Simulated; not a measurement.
# Na2PC2N (built on the sites of a database entry of NaCN), mode at q = (0, 0, -0.5) of 85.2i cm⁻¹, pattern of space group no. 26: energy from the parent against largest atomic shift, fitted and tested on a withheld row

System: Na2PC2N (built on the sites of a database entry of NaCN), mode at q = (0, 0, -0.5) of 85.2i cm⁻¹, pattern of space group no. 26, 4 Na, 4 C, 2 N and 2 P in the cell. Cell as run: a = 3.956, b = 5.431, c = 10.781 Å, angles 90.0, 90.0, 90.0°, 12 atoms. From the study “Na2PC2N (built on the sites of a database entry of NaCN): a soft mode frozen in”.

Method: DFT PBEsol, scalar-relativistic, plane waves, PAW. Settings shared by all rows: cutoff 420 eV. Each path keeps the symmetry of its pattern, so a lower phase may lie along a pattern not tried. The q mesh stands for a supercell only 7.9 Å across, so branches between the solved wavevectors are rough. The starting cell was built on a prototype and not taken from a measurement, so the phase need not exist.

The table, with one value held back:

| largest atomic shift (Å) | energy from the parent (meV/atom) |
| --- | --- |
| 0 | 0.00 |
| 0.04 | -0.14 |
| 0.08 | -0.52 |
| 0.14 | -1.28 |
| 0.22 | -1.48 |
| 0.32 | ? |
| 0.45 | 25.63 |

**Question.** What energy from the parent should the row at largest atomic shift = 0.32 Å hold? Fit a suitable law to the other rows.

**Law.** Measured from the parent, where it is zero, the energy is expanded in even powers of the amplitude, as for a mode whose two signs are alike. In symbols, E = c2 u² + c4 u⁴ + c6 u⁶, with energy from the parent in meV/atom.

**Fit.** Least squares on 5 rows gives c2 = -89.7656, c4 = 1271.3 and c6 = -1002.38.

| largest atomic shift (Å) | computed | fit | computed − fit |
| --- | --- | --- | --- |
| 0.04 | -0.14 | -0.140 | 0.000 |
| 0.08 | -0.52 | -0.523 | 0.003 |
| 0.14 | -1.28 | -1.279 | -0.001 |
| 0.22 | -1.48 | -1.480 | 0.000 |
| 0.45 | 25.63 | 25.630 | 0.000 |

The quadratic term is negative, so the parent is unstable along this mode; the fit's minimum lies at u = 0.192 Å, 1.63 meV/atom down.

**Prediction.** At largest atomic shift = 0.32 Å the law predicts 3.062 meV/atom. The computed value is 3.03 meV/atom, 0.032 below the prediction. The row lies between fitted rows, so this is an interpolation. The miss is 23 times the rms residual of the fit, 0.001.

Wall times in the study that this comes from, which may hold more runs than are used here (PBEsol, Na2PC2N, cutoff 420 eV), all on 8 threads of Arm Neoverse V1, shared host:

| run | atoms | k-mesh | q-mesh | runs | wall time |
| --- | --- | --- | --- | --- | --- |
| SCF | 6 | 6×4×4 | – | 1 | 1.5 s |
| cell relaxation | 6 | 6×4×4 | – | 3 | 8.8 to 15 s each |
| DFPT phonons | 6 | 6×4×4 | – | 1 | 58 s |
| DFPT phonons | 6 | 6×4×4 | 2×2×2 | 1 | 3.8 min |
| SCF | 12 | 6×4×2 | – | 7 | 3.1 to 4.7 s each |

[Hosts, paths, dates, database ids (printed as entryN), source tags and the programs' standing remarks are cut or masked in the printed files.]
